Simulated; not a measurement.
## Simulated STM of Au(110)-(1x3)-Tl surface alloy

Aim: Tersoff-Hamann images and vacuum spectra of Au(110)-(1x3)-Tl surface alloy.

Main program and level: unnamed code; plane-wave DFT, PBE-D3(BJ), built-in PAW, in the first sound run; inputs show where later runs differ.

## (1) Starting point

The cell holds 15 atoms: 14 Au and 1 Tl. Cell: a = 12.240 Å, b = 2.885 Å, c = 23.214 Å, α = 90.0°, β = 90.0°, γ = 90.0°. Vacuum lies along c.

## (2) Relaxing the slab

The structure is relaxed first, because levels and dipoles at a surface follow the positions of the outer atoms.

input.yaml reads:

```yaml
crystal:
  lattice:
    - [12.24, 0.0, 0.0]
    - [0.0, 2.8849956672, 0.0]
    - [0.0, 0.0, 23.2139913345]
  atoms:
    - { symbol: Au, position: [0.0, 0.0, 0.3661584894] }
    - { symbol: Au, position: [0.33333333, 0.0, 0.3661584894] }
    - { symbol: Au, position: [0.66666667, 0.0, 0.3661584894] }
    - { symbol: Au, position: [0.16666667, 0.5, 0.4282976456] }
    - { symbol: Au, position: [0.5, 0.5, 0.4282976456] }
    - { symbol: Au, position: [0.83333333, 0.5, 0.4282976456] }
    - { symbol: Au, position: [0.0, 0.0, 0.4904368018] }
    - { symbol: Au, position: [0.33333333, 0.0, 0.4904368018] }
    - { symbol: Au, position: [0.66666667, 0.0, 0.4904368018] }
    - { symbol: Au, position: [0.16666667, 0.5, 0.552575958] }
    - { symbol: Au, position: [0.5, 0.5, 0.552575958] }
    - { symbol: Au, position: [0.83333333, 0.5, 0.552575958] }
    - { symbol: Au, position: [0.0, 0.0, 0.6147151142] }
    - { symbol: Au, position: [0.33333333, 0.0, 0.6147151142] }
    - { symbol: Tl, position: [0.66666667, 0.0, 0.6338415106] }
kpoints:
  mp_grid: { grid: [3, 10, 1] }
hamiltonian:
  xc: pbe
  dispersion: d3bj
scf:
  occupations: { method: fermi_dirac, width: 0.1 }
  convergence: { dr2_threshold: 1.0e-08 }
efield:
  axis: 3
  dipole_correction: true
  ramp_position: 0.97
  ramp_width: 0.06
relax:
  f_tol: 0.015
  max_steps: 90
  constraints: [{ sites: [0, 1, 2, 3, 4, 5] }]
output:
  write_potential: true
  write_density: true
  volumetric_format: npy
```

Run with:

```
$ dft run input.yaml --threads 4 --pin off --max-ram 12288MiB --backend cpu --events-out ev --progress --plain --runs-dir out
```

Numbers of over 12 decimals in the logs are rounded to 6 here.

What it wrote:

```text
Engine: dft, x86_64-unknown-linux-gnu
Pseudopotentials: kind: paw
Pseudopotential: Au, paw, valence charge 19, recommended cutoff 420 eV (normal), Au.paw
Pseudopotential: Tl, paw, valence charge 13, recommended cutoff 420 eV (normal), Tl.paw
Functional definition: PBE
  parameter kappa = 0.804
  parameter beta = 0.066725
  exchange = pbe_x(kappa = kappa, mu = beta*pi^2/3)
  correlation = pbe_c(beta = beta)
Crystal: 15 atoms, lattice volume = 819.741 Å³
Basis set: ecut = 420 eV, 15985 PW (Γ), exchange–correlation on 180×40×320 points (8 copies of the dense FFT grid, shifted against one another)
Bands: 168, of which v1, the nominal top of the filled ones, is band 140 counted from 1 (139 counted from 0)
Symmetry: 4 space group operations
Space group: Pmm2 (ITA 25), of the structure as read, at distance tolerance 9.4e-5 Å
k-points: 12 of 30
Non-local potential: Au, projectors of the file, l = 0: 3, l = 1: 2, l = 2: 2, l = 3: 1
Non-local potential: Tl, projectors of the file, l = 0: 2, l = 1: 2, l = 2: 2, l = 3: 1
PAW form: soft (Blöchl's): semilocal exchange-correlation on the pseudo side does not see the compensation charge
PAW one-centre angular grid: Au, 590 points (default); XC on 64 Gauss nodes
PAW one-centre angular grid: Tl, 590 points (default); XC on 64 Gauss nodes
Initial density: superposition of atomic densities (neutral atoms: chi_scale 0, normalization atom), corrected by the library's trained network
Initial wavefunctions: pseudopotential atomic-orbital guess
Functional: x = pbe(κ = 0.804, μ = 0.219515), c = pbe(β = 0.066725)
SCF iter   1: F=—  HF=-195537.683184 eV  |F-HF|=—  |Δ(HF+E_count)|=         —  Δρ=2.12e-3  dr2=3.38e-1  ethr=1.77e-3  p=0.071 e·Å  D=1.56e-2 V/Å  ΔV_dip=-0.36 eV  dr2_dipole=3.54e-2  V_vac-E_F(+/−)=4.20/4.56 eV  ⟨swp⟩=7.7  Hψ=8476  notcnv=0  defer=99
efield: sawtooth ramp at fractional position 0.9700 (set: `efield.ramp_position`, or a place that a band, a saddle search or an elastic batch's reference lends), width 0.0600; the density the first Hamiltonian is built on has a dipole p = 0.071 e·Å; the dipole correction subtracts the counter field D = 1.56e-2 V/Å, which shifts the + side's vacuum level by -0.36 eV against the − side's; the planar-averaged density in the ramp window peaks in size at 8.1e-6 e/Å³
preconditioner: auto → LDOS  [metal: Δε(μ)=0.020 eV  Ē_g=8.758 eV  σ=0.100 eV  W_gap=0.05  n_scr=142 (ndim 8)  ℏωp=16.8 eV  f_vac=0.615  D(μ)=5.51/eV (n_scr^D=28)  β→1.0]
SCF iter   2: F=—  HF=-195537.701317 eV  |F-HF|=—  |Δ(HF+E_count)|=   1.81e-2  Δρ=1.94e-3  dr2=8.71e-2  ethr=1.21e-4  p=0.107 e·Å  D=2.36e-2 V/Å  ΔV_dip=-0.55 eV  dr2_dipole=1.64e-4  V_vac-E_F(+/−)=4.45/4.99 eV  ⟨swp⟩=2.2  Hψ=3417  notcnv=0  defer=165
SCF iter   3: F=—  HF=-195537.684791 eV  |F-HF|=—  |Δ(HF+E_count)|=   1.65e-2  Δρ=3.96e-4  dr2=2.75e-3  ethr=3.12e-5  p=0.101 e·Å  D=2.24e-2 V/Å  ΔV_dip=-0.52 eV  dr2_dipole=1.62e-4  V_vac-E_F(+/−)=4.40/4.92 eV  ⟨swp⟩=2.0  Hψ=2850  notcnv=0  defer=165
SCF iter   4: F=—  HF=-195537.684432 eV  |F-HF|=—  |Δ(HF+E_count)|=   3.59e-4  Δρ=1.12e-4  dr2=2.62e-4  ethr=9.84e-7  p=0.103 e·Å  D=2.28e-2 V/Å  ΔV_dip=-0.53 eV  dr2_dipole=2.52e-5  V_vac-E_F(+/−)=4.41/4.94 eV  ⟨swp⟩=3.5  Hψ=4049  notcnv=0  defer=165
SCF iter   5: F=—  HF=-195537.684454 eV  |F-HF|=—  |Δ(HF+E_count)|=   2.21e-5  Δρ=3.85e-5  dr2=2.73e-5  ethr=9.39e-8  p=0.104 e·Å  D=2.30e-2 V/Å  ΔV_dip=-0.53 eV  dr2_dipole=2.18e-8  V_vac-E_F(+/−)=4.42/4.95 eV  ⟨swp⟩=2.0  Hψ=2861  notcnv=0  defer=165
SCF iter   6: F=—  HF=-195537.684410 eV  |F-HF|=—  |Δ(HF+E_count)|=   4.48e-5  Δρ=1.45e-5  dr2=2.09e-6  ethr=9.79e-9  p=0.104 e·Å  D=2.30e-2 V/Å  ΔV_dip=-0.53 eV  dr2_dipole=4.34e-9  V_vac-E_F(+/−)=4.42/4.95 eV  ⟨swp⟩=2.1  Hψ=2877  notcnv=0  defer=165
SCF iter   7: F=—  HF=-195537.684586 eV  |F-HF|=—  |Δ(HF+E_count)|=   1.76e-4  Δρ=4.77e-6  dr2=2.34e-7  ethr=7.49e-10  p=0.104 e·Å  D=2.30e-2 V/Å  ΔV_dip=-0.53 eV  dr2_dipole=4.14e-9  V_vac-E_F(+/−)=4.42/4.95 eV  ⟨swp⟩=3.3  Hψ=3585  notcnv=0  defer=148
SCF iter   8: F=—  HF=-195537.684586 eV  |F-HF|=—  |Δ(HF+E_count)|=   5.04e-7  Δρ=1.54e-6  dr2=2.88e-8  ethr=8.40e-11  p=0.104 e·Å  D=2.30e-2 V/Å  ΔV_dip=-0.53 eV  dr2_dipole=1.09e-12  V_vac-E_F(+/−)=4.42/4.95 eV  ⟨swp⟩=2.1  Hψ=2857  notcnv=0  defer=143
SCF iter   9: F=-195537.684586 eV  HF=-195537.684586 eV  |F-HF|=4.39e-8  |Δ(HF+E_count)|=   2.93e-8  Δρ=4.77e-7  dr2=2.21e-9  ethr=3.58e-12  p=0.104 e·Å  D=2.30e-2 V/Å  ΔV_dip=-0.53 eV  dr2_dipole=4.65e-11  V_vac-E_F(+/−)=4.42/4.95 eV  ⟨swp⟩=10.0  Hψ=13785  notcnv=0
SCF 1 converged in 9 iterations: F = -195537.684586 eV  dr2 = 2.21e-9
  greatest PAW one-centre occupation: 1.000 electrons in one spin orbital (limit 2), on the Au atom at site 9 (counted from 0), in its partial waves of l = 0
relax step   1: F+E_penalty+E_count = -195537.68458648 eV  Δ(F+E_penalty+E_count) = +0.000e0 eV  max|allowed force component| = 5.773e-1 eV/Å  Δτ_max = 0.0000 Å  (9 SCF iters, accepted)
Initial density: handed on by an earlier stage of this run
Initial wavefunctions: those handed on with the density
iter 1 solved again at ethr=7.75e-5 eV; its pass at ethr=3.10e-3 eV (dr2=2.16e-1 eV) is discarded
SCF iter   1: F=—  HF=-195537.874369 eV  |F-HF|=—  |Δ(HF+E_count)|=         —  Δρ=4.90e-3  dr2=2.16e-1  ethr=7.75e-5  p=0.104 e·Å  D=2.30e-2 V/Å  ΔV_dip=-0.53 eV  dr2_dipole=1.77e-2  V_vac-E_F(+/−)=4.44/4.98 eV  ⟨swp⟩=1.9  Hψ=8158  notcnv=0  defer=163
efield: sawtooth ramp at fractional position 0.9700 (set: `efield.ramp_position`, or a place that a band, a saddle search or an elastic batch's reference lends), width 0.0600; the density the first Hamiltonian is built on has a dipole p = 0.104 e·Å; the dipole correction subtracts the counter field D = 2.30e-2 V/Å, which shifts the + side's vacuum level by -0.53 eV against the − side's; the planar-averaged density in the ramp window peaks in size at 6.3e-6 e/Å³
preconditioner: auto → LDOS  [metal: Δε(μ)=0.049 eV  Ē_g=8.759 eV  σ=0.100 eV  W_gap=0.12  n_scr=142 (ndim 8)  ℏωp=16.8 eV  f_vac=0.611  D(μ)=5.15/eV (n_scr^D=26)  β→1.0]
SCF iter   2: F=—  HF=-195537.879886 eV  |F-HF|=—  |Δ(HF+E_count)|=   5.52e-3  Δρ=2.99e-3  dr2=2.20e-1  ethr=7.75e-5  p=0.122 e·Å  D=2.69e-2 V/Å  ΔV_dip=-0.62 eV  dr2_dipole=2.05e-2  V_vac-E_F(+/−)=4.35/4.97 eV  ⟨swp⟩=2.0  Hψ=3520  notcnv=0  defer=163
SCF iter   3: F=—  HF=-195537.833768 eV  |F-HF|=—  |Δ(HF+E_count)|=   4.61e-2  Δρ=6.84e-4  dr2=5.91e-3  ethr=7.75e-5  p=0.115 e·Å  D=2.53e-2 V/Å  ΔV_dip=-0.59 eV  dr2_dipole=1.21e-4  V_vac-E_F(+/−)=4.39/4.98 eV  ⟨swp⟩=2.0  Hψ=3170  notcnv=0  defer=163
[...]
SCF iter   7: F=—  HF=-195537.842854 eV  |F-HF|=—  |Δ(HF+E_count)|=   1.12e-7  Δρ=1.07e-6  dr2=1.41e-8  ethr=8.85e-11  p=0.121 e·Å  D=2.68e-2 V/Å  ΔV_dip=-0.62 eV  dr2_dipole=1.92e-9  V_vac-E_F(+/−)=4.35/4.97 eV  ⟨swp⟩=2.1  Hψ=2841  notcnv=0  defer=170
SCF iter   8: F=-195537.842854 eV  HF=-195537.842854 eV  |F-HF|=6.52e-9  |Δ(HF+E_count)|=   3.62e-8  Δρ=3.46e-7  dr2=1.65e-9  ethr=3.58e-12  p=0.121 e·Å  D=2.68e-2 V/Å  ΔV_dip=-0.62 eV  dr2_dipole=5.15e-11  V_vac-E_F(+/−)=4.35/4.97 eV  ⟨swp⟩=9.4  Hψ=12790  notcnv=0
SCF 3 converged in 8 iterations: F = -195537.842854 eV  dr2 = 1.65e-9
relax step   3: F+E_penalty+E_count = -195537.84285431 eV  Δ(F+E_penalty+E_count) = -1.006e-2 eV  max|allowed force component| = 2.579e-2 eV/Å  Δτ_max = 0.0541 Å  (8 SCF iters, accepted)
SCF iter   1: F=—  HF=-195537.844254 eV  |F-HF|=—  |Δ(HF+E_count)|=         —  Δρ=4.89e-4  dr2=1.98e-3  ethr=6.46e-6  p=0.121 e·Å  D=2.68e-2 V/Å  ΔV_dip=-0.62 eV  dr2_dipole=2.25e-5  V_vac-E_F(+/−)=4.35/4.97 eV  ⟨swp⟩=3.9  Hψ=4873  notcnv=0  defer=172
efield: sawtooth ramp at fractional position 0.9700 (set: `efield.ramp_position`, or a place that a band, a saddle search or an elastic batch's reference lends), width 0.0600; the density the first Hamiltonian is built on has a dipole p = 0.121 e·Å; the dipole correction subtracts the counter field D = 2.68e-2 V/Å, which shifts the + side's vacuum level by -0.62 eV against the − side's; the planar-averaged density in the ramp window peaks in size at 7.9e-6 e/Å³
preconditioner: auto → LDOS  [metal: Δε(μ)=0.053 eV  Ē_g=8.753 eV  σ=0.100 eV  W_gap=0.13  n_scr=142 (ndim 8)  ℏωp=16.8 eV  f_vac=0.610  D(μ)=5.13/eV (n_scr^D=26)  β→1.0]
SCF iter   2: F=—  HF=-195537.844146 eV  |F-HF|=—  |Δ(HF+E_count)|=   1.08e-4  Δρ=2.88e-4  dr2=1.30e-3  ethr=7.08e-7  p=0.123 e·Å  D=2.71e-2 V/Å  ΔV_dip=-0.63 eV  dr2_dipole=1.16e-7  V_vac-E_F(+/−)=4.34/4.97 eV  ⟨swp⟩=2.0  Hψ=3839  notcnv=0  defer=172
SCF iter   3: F=—  HF=-195537.843807 eV  |F-HF|=—  |Δ(HF+E_count)|=   3.40e-4  Δρ=6.31e-5  dr2=4.17e-5  ethr=4.64e-7  p=0.123 e·Å  D=2.72e-2 V/Å  ΔV_dip=-0.63 eV  dr2_dipole=7.09e-7  V_vac-E_F(+/−)=4.34/4.97 eV  ⟨swp⟩=2.0  Hψ=3327  notcnv=0  defer=172
SCF iter   4: F=—  HF=-195537.843806 eV  |F-HF|=—  |Δ(HF+E_count)|=   6.60e-7  Δρ=1.90e-5  dr2=5.24e-6  ethr=1.49e-8  p=0.123 e·Å  D=2.72e-2 V/Å  ΔV_dip=-0.63 eV  dr2_dipole=1.27e-7  V_vac-E_F(+/−)=4.34/4.97 eV  ⟨swp⟩=3.0  Hψ=3967  notcnv=0  defer=172
SCF iter   5: F=—  HF=-195537.843965 eV  |F-HF|=—  |Δ(HF+E_count)|=   1.59e-4  Δρ=4.80e-6  dr2=3.56e-7  ethr=1.88e-9  p=0.123 e·Å  D=2.72e-2 V/Å  ΔV_dip=-0.63 eV  dr2_dipole=2.27e-8  V_vac-E_F(+/−)=4.34/4.97 eV  ⟨swp⟩=2.2  Hψ=2852  notcnv=0  defer=172
SCF iter   6: F=—  HF=-195537.843965 eV  |F-HF|=—  |Δ(HF+E_count)|=   1.11e-7  Δρ=2.06e-6  dr2=9.63e-8  ethr=1.27e-10  p=0.123 e·Å  D=2.72e-2 V/Å  ΔV_dip=-0.63 eV  dr2_dipole=7.15e-9  V_vac-E_F(+/−)=4.34/4.97 eV  ⟨swp⟩=2.9  Hψ=3141  notcnv=0  defer=172
SCF iter   7: F=-195537.843965 eV  HF=-195537.843965 eV  |F-HF|=1.04e-8  |Δ(HF+E_count)|=   2.34e-8  Δρ=4.63e-7  dr2=2.67e-9  ethr=3.58e-12  p=0.123 e·Å  D=2.72e-2 V/Å  ΔV_dip=-0.63 eV  dr2_dipole=3.46e-10  V_vac-E_F(+/−)=4.34/4.97 eV  ⟨swp⟩=8.3  Hψ=14161  notcnv=0
SCF 4 converged in 7 iterations: F = -195537.843965 eV  dr2 = 2.67e-9
  greatest PAW one-centre occupation: 1.000 electrons in one spin orbital (limit 2), on the Au atom at site 5 (counted from 0), in its partial waves of l = 0
relax step   4: F+E_penalty+E_count = -195537.84396495 eV  Δ(F+E_penalty+E_count) = -1.111e-3 eV  max|allowed force component| = 1.056e-2 eV/Å  Δτ_max = 0.0220 Å  (7 SCF iters, accepted)
NSCF: frozen V_eff on 12 k-points
the band table was solved once a step of the walk had ended and its energy, with any forces and stress, was formed, with the checks that follow a solve (10131 applications of the Hamiltonian). They found nothing against the state; the energy, forces and stress were not computed again (output.eigenvalues in the input reference)
SCF converged after 7 iterations
Free energy (F): -195537.843965 eV
Harris-Foulkes:  -195537.843965 eV  (|F-HF|=1.04e-8)
Internal energy: -195537.677564 eV  (E = F + TS)
E sigma→0 (E₀):  -195537.760764 eV
Entropy (-TS):   -0.166401 eV (-11.093 meV/atom)
Fermi energy:    3.177013 eV
Dipole field:    D = 0.027198 V/Å  (p = 0.123212 e·Å, saw-weighted, corrected)
Work function:   Φ+ = 4.3412 eV   Φ− = 4.9726 eV
Levels:          The Fermi level and band energies are counted from a zero that moves with the ramp; work functions are not
--- Per-component energies (eV) ---
  E_band       = -7527.475966
  E_kinetic    = 8794.883629
  E_local      = -386520.674147  (includes V_loc(G=0)·N_el)
  E_nonlocal   = 1358.987547
  E_hartree    = 189080.466073
  E_xc         = -3413.778175
  E_vxc        = -3982.207324  (∫ρ·V_xc dr)
  E_paw        = -146061.278707  (= ΣΔE_a)
  E_vpaw       = -5340.945003  (= ΣTr[D̂ρ^β])
  E_aug_tail   = 0.020317  (compensation charges beyond the density's cutoff)
  E_efield     = 0.001676  (sawtooth field / dipole correction)
  E_vefield    = 1.520576  (∫n·V_field dr)
  E_ewald      = 141230.242069
  E_disp       = -6.547846  (pairwise vdW)
  E_smearing   = -0.166401  (= −TS)
  E_closure    = -0.000000  (closes the sum)
  Σ components = -195537.843965   (vs F -195537.843965, Δ=0.00e0)
--- Forces (eV/Å), atoms counted from 1 ---
  atom   1  Au    -0.01922636     0.00000000     0.19710868
  atom   2  Au     0.01922636     0.00000000     0.19710868
  atom   3  Au     0.00000000     0.00000000     0.31554982
  atom   4  Au     0.00000000     0.00000000    -0.28312406
  atom   5  Au     0.09532093     0.00000000    -0.21448225
  atom   6  Au    -0.09532093     0.00000000    -0.21448225
  atom   7  Au     0.00443501     0.00000000     0.00044146
  atom   8  Au    -0.00443501     0.00000000     0.00044146
  atom   9  Au     0.00000000     0.00000000    -0.01048118
  atom  10  Au     0.00000000     0.00000000     0.00523114
  atom  11  Au    -0.00079195     0.00000000     0.01055567
  atom  12  Au     0.00079195     0.00000000     0.01055567
  atom  13  Au    -0.00274600     0.00000000    -0.00751445
  atom  14  Au     0.00274600     0.00000000    -0.00751445
  atom  15  Tl     0.00000000     0.00000000     0.00060668
  max |Σ_I F_I| component: 6.32e-7 eV/Å
--- Band table (eV; the first three rows and the last of 12) ---
  k-point 0: bands = [... 136 lower, 1.4435, 1.5567, 1.5752, 1.6545, 1.9975, 2.0571, 2.5513, 3.3974, ... 24 higher]
  k-point 1: bands = [... 136 lower, 1.3336, 1.4159, 1.9132, 2.0732, 2.4546, 2.4588, 3.0021, 3.6847, ... 24 higher]
  k-point 2: bands = [... 136 lower, 1.6256, 1.7898, 2.4151, 2.8932, 3.2278, 3.2509, 3.8065, 4.2221, ... 24 higher]
  k-point 11: bands = [... 136 lower, 3.5334, 3.7477, 3.7704, 4.1441, 4.3802, 4.7297, 4.8716, 5.6208, ... 24 higher]
--- Relaxed structure (4 steps of the walk, 4 accepted, 0 SCFs on fresh bases) ---
  F+E_penalty+E_count = -195537.84396495 eV   max|allowed force component| = 1.056e-2 eV/Å
  atoms:
    - { symbol: Au, position: [1.6666666713405221e-9, 0.0, 0.3661584894] }
    - { symbol: Au, position: [0.333333, 0.0, 0.3661584894] }
    - { symbol: Au, position: [0.666667, 0.0, 0.3661584894] }
    - { symbol: Au, position: [0.166667, 0.5, 0.4282976456] }
    - { symbol: Au, position: [0.500000, 0.5, 0.4282976456] }
    - { symbol: Au, position: [0.833333, 0.5, 0.4282976456] }
    - { symbol: Au, position: [0.00137718, 0.0, 0.491750] }
    - { symbol: Au, position: [0.331956, 0.0, 0.491750] }
    - { symbol: Au, position: [0.666667, 0.0, 0.496689] }
    - { symbol: Au, position: [0.166667, 0.5, 0.560484] }
    - { symbol: Au, position: [0.503914, 0.5, 0.558909] }
    - { symbol: Au, position: [0.829420, 0.5, 0.558909] }
    - { symbol: Au, position: [-0.00446738, 0.0, 0.616064] }
    - { symbol: Au, position: [0.337801, 0.0, 0.616064] }
    - { symbol: Tl, position: [0.666667, 0.0, 0.645476] }
```

Run time: 1.7 min. Hardware: 4 threads of AMD EPYC 9R14 (Zen 4), shared host; peak memory 3.2 GiB.

The steps of the relaxation:

```csv
step,energy less that of the first step (eV),largest force component (eV/Å)
1,0.0000,0.5773
2,-0.1482,0.1371
3,-0.1583,0.0258
4,-0.1594,0.0106
```

The run keeps the 4 symmetry operations that it works with, so distortions that break them were not tested.

The atoms that moved most (Å):

```csv
atom,dx,dy,dz,length
Tl15,0.000,0.000,0.270,0.270
Au10,0.000,0.000,0.184,0.184
Au11,0.048,0.000,0.147,0.155
Au12,-0.048,0.000,0.147,0.155
Au9,0.000,0.000,0.145,0.145
Au14,0.055,0.000,0.031,0.063
Au13,-0.055,0.000,0.031,0.063
Au7,0.017,0.000,0.030,0.035
```

This step gave:

| Property | Result |
| --- | --- |
| energy at zero smearing | -195537.7608 eV |
| work function, upper face | 4.341 eV |
| work function, lower face | 4.973 eV |
| dipole along the normal | 0.1232 e·Å |
| step between the vacuum levels | -0.6314 eV |

The relaxation took 4 steps and lowered the energy by 0.16 eV; the largest force on the free atoms ends at 0.011 eV/Å.

The work function of the upper face is 4.34 eV.

(Part 1 of 3 ends here.)

[Logs are printed without paths, hosts, clocks, repeated set-up lines and the standing remarks that a program may print on its own settings, such as how far it seeks lower states.]

[Hosts, paths, dates, database ids (printed as entryN), source tags and the programs' standing remarks are cut or masked in the printed files.]
